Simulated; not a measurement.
# Spin valve Al(100) / 4 Fe(100) / 7 Al(100) / 4 Fe(100) / Al(100) and its spacer series

How do magnetoresistance and coupling change with the spacer in Al(100) / 4 Fe(100) / 7 Al(100) / 4 Fe(100) / Al(100)?

Main program and level: unnamed code; plane-wave DFT, PBE, PAW files, collinear spin; ballistic transport by layer matching (Landauer), zero bias; PAW set soft_1.

In doubt: warnings of the run leave room for a lower electronic state, so energies may not be the lowest and differences between runs may mislead.

### Step 1. The structure

The cell holds 24 atoms: 16 Al and 8 Fe. Cell: a = 2.862 Å, b = 2.862 Å, c = 43.883 Å, α = 90.0°, β = 90.0°, γ = 90.0°. It derives from Al and Fe. Regions: lead, 9 atoms (9 Al); films, 15 atoms (8 Fe and 7 Al). The structure is stacked along c, and the current runs across the ab planes.

### Step 2. Parallel, 7-layer spacer

Two magnetic films with parallel starting moments sit in the lead. A narrow smearing and a dense mesh are used since the coupling energy is a small difference of large numbers. Energies from -0.27 to 0.27 eV in steps of 0.036 eV cover the slope of the Fermi function at 300 K, so the program can form a conductance.

The input, input.yaml:

```yaml
crystal:
  lattice:
    - [2.862347037, 0.0, 0.0]
    - [0.0, 2.862347037, 0.0]
    - [0.0, 0.0, 43.8830560448]
  atoms:
    - { symbol: Al, position: [0.0, 0.0, 0.0230611218] }
    - { symbol: Al, position: [0.5, 0.5, 0.0691833654] }
    - { symbol: Al, position: [0.0, 0.0, 0.115305609] }
    - { symbol: Al, position: [0.5, 0.5, 0.1614278525] }
    - { symbol: Fe, position: [0.0, 0.0, 0.2008667307], spin: 3.0 }
    - { symbol: Fe, position: [0.5, 0.5, 0.2336222436], spin: 3.0 }
    - { symbol: Fe, position: [0.0, 0.0, 0.2663777564], spin: 3.0 }
    - { symbol: Fe, position: [0.5, 0.5, 0.2991332693], spin: 3.0 }
    - { symbol: Al, position: [0.0, 0.0, 0.3385721475] }
    - { symbol: Al, position: [0.5, 0.5, 0.384694391] }
    - { symbol: Al, position: [0.0, 0.0, 0.4308166346] }
    - { symbol: Al, position: [0.5, 0.5, 0.4769388782] }
    - { symbol: Al, position: [0.0, 0.0, 0.5230611218] }
    - { symbol: Al, position: [0.5, 0.5, 0.5691833654] }
    - { symbol: Al, position: [0.0, 0.0, 0.615305609] }
    - { symbol: Fe, position: [0.5, 0.5, 0.6547444872], spin: 3.0 }
    - { symbol: Fe, position: [0.0, 0.0, 0.6875], spin: 3.0 }
    - { symbol: Fe, position: [0.5, 0.5, 0.7202555128], spin: 3.0 }
    - { symbol: Fe, position: [0.0, 0.0, 0.7530110257], spin: 3.0 }
    - { symbol: Al, position: [0.5, 0.5, 0.7924499039] }
    - { symbol: Al, position: [0.0, 0.0, 0.8385721475] }
    - { symbol: Al, position: [0.5, 0.5, 0.884694391] }
    - { symbol: Al, position: [0.0, 0.0, 0.9308166346] }
    - { symbol: Al, position: [0.5, 0.5, 0.9769388782] }
magnetization:
  spin_polarized: true
kpoints:
  mp_grid: { grid: [14, 14, 1] }
hamiltonian:
  xc: pbe
  pseudopotentials: { kind: paw, paw: { folder: soft_1 } }
scf:
  occupations: { method: fermi_dirac, width: 0.05 }
output:
  transmission:
    leads: [[0, 1]]
    kmesh: [22, 22]
    e_range: [-0.27, 0.27]
    de: 0.036
  write_potential: true
  write_density: true
  volumetric_format: npy
```

Started as:

```console
$ dft run input.yaml --threads 8 --pin off --max-ram 15360MiB --backend cpu --events-out ev --progress --plain --runs-dir out
```

Numbers of over 12 decimals in the logs are rounded to 6 here.

The log of the run:

```text
Engine: dft, x86_64-unknown-linux-gnu
Pseudopotentials: kind: paw
Pseudopotential: Al, paw, valence charge 3, recommended cutoff 420 eV (normal), soft_1/Al.paw
Pseudopotential: Fe, paw, valence charge 16, recommended cutoff 420 eV (normal), soft_1/Fe.paw
Functional definition: PBE
  parameter kappa = 0.804
  parameter beta = 0.066725
  exchange = pbe_x(kappa = kappa, mu = beta*pi^2/3)
  correlation = pbe_c(beta = beta)
Crystal: 24 atoms, lattice volume = 359.535 Å³
Basis set: ecut = 420 eV, 7063 PW (Γ)
Bands: 124, of which v1, the nominal top of the filled ones, is band 88 counted from 1 (87 counted from 0)
Symmetry: 16 space group operations
Space group: P4/mmm (ITA 123), of the structure as read, at distance tolerance 7.1e-5 Å
Magnetic group: BNS 123.339 (UNI 999), of the structure as read, at distance tolerance 7.1e-5 Å
k-points: 36 of 196
Non-local potential: Al, projectors of the file, l = 0: 2, l = 1: 2, l = 2: 1
Non-local potential: Fe, projectors of the file, l = 0: 3, l = 1: 2, l = 2: 3, l = 3: 1
PAW form: soft (Blöchl's): semilocal exchange-correlation on the pseudo side does not see the compensation charge
PAW one-centre angular grid: Al, 110 points (default); XC on 64 Gauss nodes
PAW one-centre angular grid: Fe, 590 points (default); XC on 64 Gauss nodes
Initial density: superposition of atomic densities (chi_scale 0.1, normalization cell)
Starting moments: Σ|m| = 24 μB on 8 of 24 sites
Initial wavefunctions: pseudopotential atomic-orbital guess
Functional: x = pbe(κ = 0.804, μ = 0.219515), c = pbe(β = 0.066725)
SCF iter   1: F=—  HF=-44442.456635 eV  |F-HF|=—  |Δ(HF+E_count)|=         —  Δρ=5.20e-2 (↑5.20e-2 ↓2.60e-2)  dr2=2.27e1  dr2_m=3.76e0  M=16.813 μB ∫|m|=17.928 μB  β_m=0.30  ethr=3.10e-3  ⟨swp⟩=7.1  Hψ=37266  notcnv=0  defer=154
Mixer restart at iter 1: flushing history
preconditioner: auto → Kerker (q_TF=auto, 2.422 Å⁻¹)  [metal: Δε(μ)=0.001 eV  Ē_g=5.998 eV  σ=0.050 eV  W_gap=0.01  n_scr=92 (ndim 8)  ℏωp=20.7 eV  f_vac=0.000  D(μ)=17.01/eV (n_scr^D=148)]
spin=Collinear: Kerker preconditioning applied to the charge; magnetization (m = ρ↑ − ρ↓) channel mixes plain (no charge-response kernel on spin).
SCF iter   2: F=—  HF=-44439.939027 eV  |F-HF|=—  |Δ(HF+E_count)|=    2.52e0  Δρ=2.22e-2 (↑1.39e-2 ↓2.22e-2)  dr2=3.19e1  dr2_m=7.41e-1  M=17.866 μB ∫|m|=19.129 μB  β_m=0.37  ethr=3.10e-3  ⟨swp⟩=2.0  Hψ=14431  notcnv=0  defer=1072
SCF iter   3: F=—  HF=-44442.710997 eV  |F-HF|=—  |Δ(HF+E_count)|=    2.77e0  Δρ=1.93e-2 (↑1.04e-2 ↓1.93e-2)  dr2=3.65e1  dr2_m=4.86e-1  M=17.463 μB ∫|m|=18.882 μB  β_m=0.43  ethr=3.10e-3  ⟨swp⟩=2.0  Hψ=10027  notcnv=0  defer=714
SCF iter   4: F=—  HF=-44444.772971 eV  |F-HF|=—  |Δ(HF+E_count)|=    2.06e0  Δρ=1.33e-2 (↑1.33e-2 ↓1.19e-2)  dr2=3.34e1  dr2_m=7.24e-2  M=17.117 μB ∫|m|=18.837 μB  β_m=0.53  ethr=3.10e-3  ⟨swp⟩=2.0  Hψ=11344  notcnv=0  defer=1121
SCF iter   5: F=—  HF=-44443.727141 eV  |F-HF|=—  |Δ(HF+E_count)|=    1.05e0  Δρ=1.28e-2 (↑5.09e-3 ↓1.28e-2)  dr2=3.69e0  dr2_m=1.06e-1  M=16.367 μB ∫|m|=18.288 μB  β_m=0.57  ethr=3.10e-3  ⟨swp⟩=2.6  Hψ=13126  notcnv=0  defer=1238
SCF iter   6: F=—  HF=-44444.498554 eV  |F-HF|=—  |Δ(HF+E_count)|=   7.71e-1  Δρ=5.92e-3 (↑5.19e-3 ↓5.92e-3)  dr2=1.20e-1  dr2_m=8.10e-2  M=17.008 μB ∫|m|=18.901 μB  β_m=0.73  ethr=2.10e-3  ⟨swp⟩=2.1  Hψ=11590  notcnv=0  defer=1213
SCF iter   7: F=—  HF=-44444.554658 eV  |F-HF|=—  |Δ(HF+E_count)|=   5.61e-2  Δρ=6.39e-3 (↑6.39e-3 ↓2.53e-3)  dr2=1.48e-1  dr2_m=3.69e-2  M=17.191 μB ∫|m|=19.122 μB  β_m=0.67  ethr=6.79e-5  ⟨swp⟩=2.4  Hψ=16738  notcnv=0  defer=1225
SCF iter   8: F=—  HF=-44444.511478 eV  |F-HF|=—  |Δ(HF+E_count)|=   4.32e-2  Δρ=1.66e-3 (↑1.34e-3 ↓1.66e-3)  dr2=2.10e-2  dr2_m=7.16e-3  M=17.164 μB ∫|m|=19.129 μB  β_m=0.83  ethr=6.79e-5  ⟨swp⟩=2.1  Hψ=15811  notcnv=0  defer=1225
SCF iter   9: F=—  HF=-44444.513681 eV  |F-HF|=—  |Δ(HF+E_count)|=   2.20e-3  Δρ=6.83e-4 (↑6.83e-4 ↓5.72e-4)  dr2=3.17e-4  dr2_m=1.26e-3  M=17.219 μB ∫|m|=19.201 μB  β_m=0.82  ethr=1.19e-5  ⟨swp⟩=1.1  Hψ=9430  notcnv=0  defer=1225
SCF iter  10: F=—  HF=-44444.513613 eV  |F-HF|=—  |Δ(HF+E_count)|=   6.85e-5  Δρ=2.46e-4 (↑2.46e-4 ↓1.32e-4)  dr2=1.05e-3  dr2_m=5.67e-5  M=17.242 μB ∫|m|=19.234 μB  β_m=0.76  ethr=1.80e-7  ⟨swp⟩=2.0  Hψ=15081  notcnv=0  defer=1225
SCF iter  11: F=—  HF=-44444.513586 eV  |F-HF|=—  |Δ(HF+E_count)|=   2.73e-5  Δρ=1.84e-4 (↑1.84e-4 ↓1.29e-4)  dr2=8.97e-4  dr2_m=1.37e-5  M=17.247 μB ∫|m|=19.240 μB  β_m=0.64  ethr=1.80e-7  ⟨swp⟩=2.0  Hψ=14462  notcnv=0  defer=1225
SCF iter  12: F=—  HF=-44444.513593 eV  |F-HF|=—  |Δ(HF+E_count)|=   7.16e-6  Δρ=2.68e-5 (↑2.68e-5 ↓2.34e-5)  dr2=5.17e-5  dr2_m=3.80e-8  M=17.242 μB ∫|m|=19.235 μB  β_m=0.56  ethr=1.80e-7  ⟨swp⟩=2.0  Hψ=11838  notcnv=0  defer=1225
SCF iter  13: F=—  HF=-44444.513594 eV  |F-HF|=—  |Δ(HF+E_count)|=   1.20e-6  Δρ=6.50e-6 (↑4.19e-6 ↓6.50e-6)  dr2=4.70e-7  dr2_m=5.07e-8  M=17.244 μB ∫|m|=19.237 μB  β_m=0.59  ethr=2.94e-8  ⟨swp⟩=1.0  Hψ=8951  notcnv=0  defer=1223
SCF iter  14: F=—  HF=-44444.513594 eV  |F-HF|=—  |Δ(HF+E_count)|=   1.24e-7  Δρ=5.78e-6 (↑5.78e-6 ↓4.64e-6)  dr2=1.03e-6  dr2_m=1.71e-8  M=17.244 μB ∫|m|=19.237 μB  β_m=0.59  ethr=2.67e-10  ⟨swp⟩=2.0  Hψ=11659  notcnv=0  defer=1223
SCF iter  15: F=—  HF=-44444.513594 eV  |F-HF|=—  |Δ(HF+E_count)|=   5.27e-8  Δρ=3.62e-6 (↑3.53e-6 ↓3.62e-6)  dr2=4.25e-7  dr2_m=1.06e-8  M=17.244 μB ∫|m|=19.237 μB  β_m=0.66  ethr=2.67e-10  ⟨swp⟩=2.0  Hψ=10070  notcnv=0  defer=1223
SCF iter  16: F=—  HF=-44444.513594 eV  |F-HF|=—  |Δ(HF+E_count)|=   2.97e-8  Δρ=1.93e-6 (↑1.93e-6 ↓1.25e-6)  dr2=4.56e-8  dr2_m=3.84e-9  M=17.244 μB ∫|m|=19.237 μB  β_m=0.68  ethr=2.41e-10  ⟨swp⟩=2.0  Hψ=10955  notcnv=0  defer=1223
SCF iter  17: F=—  HF=-44444.513594 eV  |F-HF|=—  |Δ(HF+E_count)|=   2.76e-9  Δρ=3.25e-6 (↑2.53e-6 ↓3.25e-6)  dr2=3.08e-7  dr2_m=3.24e-9  M=17.244 μB ∫|m|=19.237 μB  β_m=0.58  ethr=2.59e-11  ⟨swp⟩=2.0  Hψ=11700  notcnv=0  defer=1223
SCF iter  18: F=—  HF=-44444.513594 eV  |F-HF|=—  |Δ(HF+E_count)|=   5.05e-9  Δρ=1.96e-6 (↑1.02e-6 ↓1.96e-6)  dr2=1.25e-7  dr2_m=9.13e-10  M=17.244 μB ∫|m|=19.237 μB  β_m=0.52  ethr=2.59e-11  ⟨swp⟩=1.8  Hψ=9657  notcnv=0  defer=1223
SCF iter  19: F=-44444.513594 eV  HF=-44444.513594 eV  |F-HF|=1.21e-8  |Δ(HF+E_count)|=   1.85e-9  Δρ=8.91e-7 (↑4.52e-7 ↓8.91e-7)  dr2=1.21e-8  dr2_m=2.17e-10  M=17.244 μB ∫|m|=19.237 μB  ethr=2.59e-11  ⟨swp⟩=10.7  Hψ=31627  notcnv=0
SCF 1 converged in 19 iterations: F = -44444.513594 eV  dr2 = 1.21e-8
  greatest PAW one-centre occupation: 1.001 electrons in one spin orbital (limit 2), on the Fe atom at site 16 (counted from 0), in its partial waves of l = 1
WARN: an SCF from antiferromagnetic starting moments (0.00, 0.00, 0.00, 0.00, 3.00, -3.00, -3.00, 3.00, 0.00, 0.00, 0.00, 0.00, 0.00, 0.00, 0.00, 3.00, -3.00, -3.00, 3.00, 0.00, 0.00, 0.00, 0.00, 0.00 Bohr magnetons, atom by atom) was not made, by what the run has read of turns of its moments that order reads lower: the deck asks for what bars it, or types moments that do (magnetization.spin_polarized, in the input r [...]
transmission: 936 of 9204 steps passed
transmission: 1848 of 9204 steps passed
[...]
transmission: 9204 of 9204 steps passed
SCF converged after 19 iterations
Magnetization: 17.2441 μB (96.6220 up, 79.3780 down)
Absolute magnetization: 19.2432 μB (∫|ρ↑−ρ↓|, with the PAW one-centre terms)
Spin contamination: 0.8851 ħ² per cell (⟨S²⟩ above its minimum at these occupations)
Per-site moments (μB) at R_I (Å): [(-0.00116471, 1.180718), (-0.00272224, 1.180718), (-0.00267795, 1.180718), (-0.056722, 1.098508), (2.098277, 1.024020), (2.389779, 1.024020), (2.394254, 1.024020), (2.099872, 1.024020), (-0.058514, 1.098508), (-0.00468119, 1.180718), (-0.00424165, 1.180718), (-0.0013058, 1.180718), (-0.00424165, 1.180718), (-0.00468119, 1.180718), (-0.058514, 1.098508), (2.099872, 1.024020), (2.394254, 1.024020), (2.389779, 1.024020), (2.098277, 1.024020), (-0.056722, 1.098508), (-0.00267795, 1.180718), (-0.00272224, 1.180718), (-0.00116471, 1.180718), (-0.00466995, 1.180718)]
Free energy (F): -44444.513594 eV
Harris-Foulkes:  -44444.513594 eV  (|F-HF|=1.21e-8)
Internal energy: -44444.376559 eV  (E = F + TS)
E sigma→0 (E₀):  -44444.445077 eV
Entropy (-TS):   -0.137035 eV (-5.710 meV/atom)
Fermi energy:    10.397675 eV
--- Per-component energies (eV) ---
  E_band       = -2432.273682
  E_kinetic    = 2997.413028
  E_local      = -161071.177095  (includes V_loc(G=0)·N_el)
  E_nonlocal   = 2479.979486
  E_hartree    = 78711.316385
  E_xc         = -1483.950845
  E_vxc        = -1598.105946  (∫ρ·V_xc dr)
  E_paw        = -18568.915624  (= ΣΔE_a)
  E_vpaw       = -2663.006473  (= ΣTr[D̂ρ^β])
  E_aug_tail   = -0.008411  (compensation charges beyond the density's cutoff)
  E_ewald      = 52490.966517
  E_smearing   = -0.137035  (= −TS)
  E_closure    = -0.000000  (closes the sum)
  Σ components = -44444.513594   (vs F -44444.513594, Δ=0.00e0)
--- Band table (eV; the first three rows and the last of 72) ---
  k-point 0 ↑: bands = [... 84 lower, 9.7185, 9.7185, 9.9636, 9.9636, 9.9636, 9.9636, 9.9686, 10.2270, ... 32 higher]
  k-point 1 ↑: bands = [... 84 lower, 9.6064, 9.6064, 9.8791, 9.8792, 10.0042, 10.0726, 10.0726, 10.1919, ... 32 higher]
  k-point 2 ↑: bands = [... 84 lower, 9.4835, 9.4835, 9.6668, 9.6694, 10.1131, 10.1284, 10.1284, 10.2151, ... 32 higher]
  k-point 35 ↓: bands = [... 84 lower, 10.2555, 10.2748, 10.3098, 10.3098, 10.4982, 10.5096, 10.9973, 10.9973, ... 32 higher]
--- Transmission ---
  basis      : 69 plane waves across, 59 finite elements along
  points     : 78, standing for a mesh of 22 x 22
  filling    : by the input's occupations and mesh, since the crystals that have channels conduct as metals do. If one of these is a semiconductor, that mesh has misplaced its level
  energies   : 16 from -0.270000 to 0.270000 eV about the Fermi level, 0.036000 eV apart; the leads are filled to 0.000000 eV, and channels, transmission and decay are at 0.018000 eV
  crystal 0  : Al1, at the sites [0, 1], period 2.0240 Å, over 18.22 Å; its Hamiltonian steps by up to 22.4 meV
    offset         : up to 0.0000 Å between an atom of the period and one for which it stands
    filled         : 5.1 meV under the level at which it is neutral
    channels       : 1.654959e0 up, 1.621901e0 down
    conductance    : 1.5690e15 S/m² at 300 K; may be off by some 0.0 % by where its bands' edges are placed, 6.2 % from the k-mesh, 0.1 % from the distance to neutral
    slowest decay  : 0.0299 /Å at (0.5000, 0.4545)
  junction   : crystal 0 to crystal 0, -0.70 to 41.16 Å
    transmission   : 3.559007e-1 up, 2.440897e-1 down
    conductance    : 2.8722e14 S/m² at 300 K (2.9186e14 on every other point, 2.8504e14 on every other energy)
    error estimate : 0.8 % from the energy spacing and 0.0 % from band edges of the leads and from resonances (wavevectors taken as independent; lower de), 13.7 % from the k-mesh, 29.1 % from the steps of its leads' Hamiltonians or their offsets (lay more layers), 0.8 % from the distance to neutral
    resistance     : 2.8229e-3 Ω µm² beyond half of each lead's own
```

It took 3.3 min on 8 threads of Intel Xeon at 2.70GHz, shared host; peak memory 3.4 GiB.

In the SCF lines HF is the Harris–Foulkes energy and dr2 the Hartree energy of the density residual, in eV; the loop may stop once dr2 is under the threshold and the program's other checks hold. Hψ counts applications of the Hamiltonian.

This step gave:

```yaml
free_energy: -44444.5136 eV
energy_at_zero_smearing: -44444.4451 eV
fermi_energy: 10.40 eV
magnetization: 17.24 μB
absolute_magnetization: 19.24 μB
cell_area: 8.193 Å²
step_of_the_lead_s_potential: 22.4 meV
ballistic_conductance_of_the_lead: 1.57e15 S/m²
estimated_errors_of_the_lead_s_conductance: 0, 6.2, 0.1 % (band edges, k-mesh, distance from neutral)
lead_conductance_per_cell: 1.659 G₀
conductance_of_the_junction: 2.87e14 S/m²
junction_conductance_per_cell: 0.3037 G₀
estimated_errors_of_the_junction_s_conductance: 0.8, 0, 13.7, 29.1, 0.8 % (energy step, band edges, k-mesh, leads' steps, distance from neutral)
area_resistance_that_the_stack_adds_contact_term_taken_off_spin_by_spin: 2.823 fΩ m²
```

Per spin. The transmission, zone mean by energy, zero at the Fermi level:

```
energy (eV)   T up  T down
     -0.270  0.223   0.237
     -0.234  0.242   0.245
     -0.198  0.251   0.289
     -0.162  0.288   0.262
     -0.126  0.288   0.289
     -0.090  0.283   0.230
     -0.054  0.333   0.231
     -0.018  0.356   0.229
      0.018  0.356   0.244
      0.054  0.356   0.325
      0.090  0.383   0.357
      0.126  0.381   0.306
      0.162  0.388   0.244
      0.198  0.371   0.192
      0.234  0.384   0.157
      0.270  0.420   0.105
```

Per spin. Open channels, zone mean against energy, zero at the Fermi level:

```
energy (eV)  lead up  lead down
     -0.270     1.54       1.54
     -0.234     1.54       1.54
     -0.198     1.58       1.58
     -0.162     1.66       1.65
     -0.126     1.65       1.61
     -0.090     1.61       1.59
     -0.054     1.64       1.67
     -0.018     1.69       1.69
      0.018     1.65       1.62
      0.054     1.62       1.64
      0.090     1.65       1.65
      0.126     1.65       1.65
      0.162     1.64       1.67
      0.198     1.62       1.62
      0.234     1.63       1.63
      0.270     1.64       1.64
```

Transmission over k1 and k2. At -0.0180 eV from the Fermi level (the log's summary may quote the solved energy on the other side of it), spin up.

Values, 12 rows by 16 columns, each cell a mean:
```
0.72 1.10 0.55 0.78 0.78 0.53 0.39 0.35 0.22 0.41 0.35 0.60 0.88 0.64 0.70 1.14
0.78 0.53 0.16 0.12 0.17 0.03 0.10 0.35 0.19 0.29 0.06 0.08 0.16 0.11 0.23 0.62
0.37 0.81 0.19 0.08 0.05 0.14 0.24 0.23 0.06 0.30 0.15 0.13 0.03 0.11 0.34 0.91
0.35 0.48 0.05 0.08 0.21 0.18 0.07 0.27 0.47 0.20 0.07 0.24 0.13 0.08 0.08 0.68
0.09 0.43 0.14 0.31 0.16 0.12 0.43 0.83 0.93 0.76 0.30 0.07 0.27 0.22 0.25 0.38
0.07 0.23 0.19 0.25 0.02 0.52 0.92 0.88 0.84 0.91 0.87 0.32 0.02 0.31 0.18 0.24
0.12 0.39 0.21 0.49 0.12 0.26 0.72 0.92 0.89 0.92 0.59 0.14 0.20 0.48 0.23 0.40
0.21 0.38 0.05 0.07 0.19 0.08 0.16 0.54 0.79 0.43 0.11 0.12 0.17 0.04 0.10 0.48
0.39 0.68 0.14 0.14 0.07 0.25 0.12 0.10 0.11 0.14 0.11 0.24 0.04 0.17 0.22 0.84
0.48 0.66 0.17 0.04 0.15 0.03 0.18 0.45 0.16 0.41 0.10 0.08 0.10 0.06 0.26 0.79
1.02 0.83 0.36 0.40 0.39 0.15 0.29 0.22 0.22 0.31 0.20 0.17 0.51 0.29 0.51 0.84
0.86 0.88 0.88 0.53 0.54 0.48 0.15 0.21 0.07 0.18 0.19 0.55 0.53 0.60 0.98 0.73
```
Columns: k1 (b1) from -0.5 to 0.455; rows upwards: k2 (b2) from -0.5 to 0.455.

Open channels over k1 and k2. At -0.0180 eV from the Fermi level (the log's summary may quote the solved energy on the other side of it), spin up.

Ten even steps from '_' (0.00) to '@' (4.00):
```
__@@####++++++++++++++++++++++++++++++####@@
@@######++++++++++++::::::++++++++++++######
++########++++::::::::::::::::::++++########
++++++####++::::::::::::::::::::::++####++++
++++++++++::::::::++++++++++::::::::++++++++
++++++++::::::++++++++++++++++++::::::++++++
++++++::::::++::::::::::::::::::++::::::++++
++++++::::::++::::::::::::::::::++::::::++++
++++++::::++++::::::::::::::::::++++::::++++
++++::::::++++::::::::::::::::::++++::::::++
++++::::::++++::::::::::::::::::++++::::::++
++++::::::++++::::::::::::::::::++++::::::++
++++++::::++++::::::::::::::::::++++::::++++
++++++::::::++::::::::::::::::::++::::::++++
++++++::::::++::::::::::::::::::++::::::++++
++++++++::::::++++++++++++++++++::::::++++++
++++++++++::::::::++++++++++::::::::++++++++
++++++####++::::::::::::::::::::::++####++++
++########++++::::::::::::::::::++++########
@@######++++++++++++::::::++++++++++++######
__@@####++++++++++++++++++++++++++++++####@@
@@__@@++++++++++++++++++++++++++++++++++@@__
```
Columns: k1 (b1) from -0.5 to 0.455; rows upwards: k2 (b2) from -0.5 to 0.455.

The lead's potential steps by 22 meV from period to period, small in itself. The program estimates the junction's conductance to 14 % from the k-mesh, 0.8 % from the leads' distance from neutral and 29 % from their steps; more lead layers would test the latter.

By hand: 1/G − 1/G_lead = 1/0.2872 − 1/1.569 = 2.84 fΩ m² with G in 10¹⁵ S/m².

(Part 1 of 3 ends here.)

[Logs are printed without paths, hosts, clocks, repeated set-up lines and the standing remarks that a program may print on its own settings, such as how far it seeks lower states.]

[Hosts, paths, dates, database ids (printed as entryN), source tags and the programs' standing remarks are cut or masked in the printed files.]
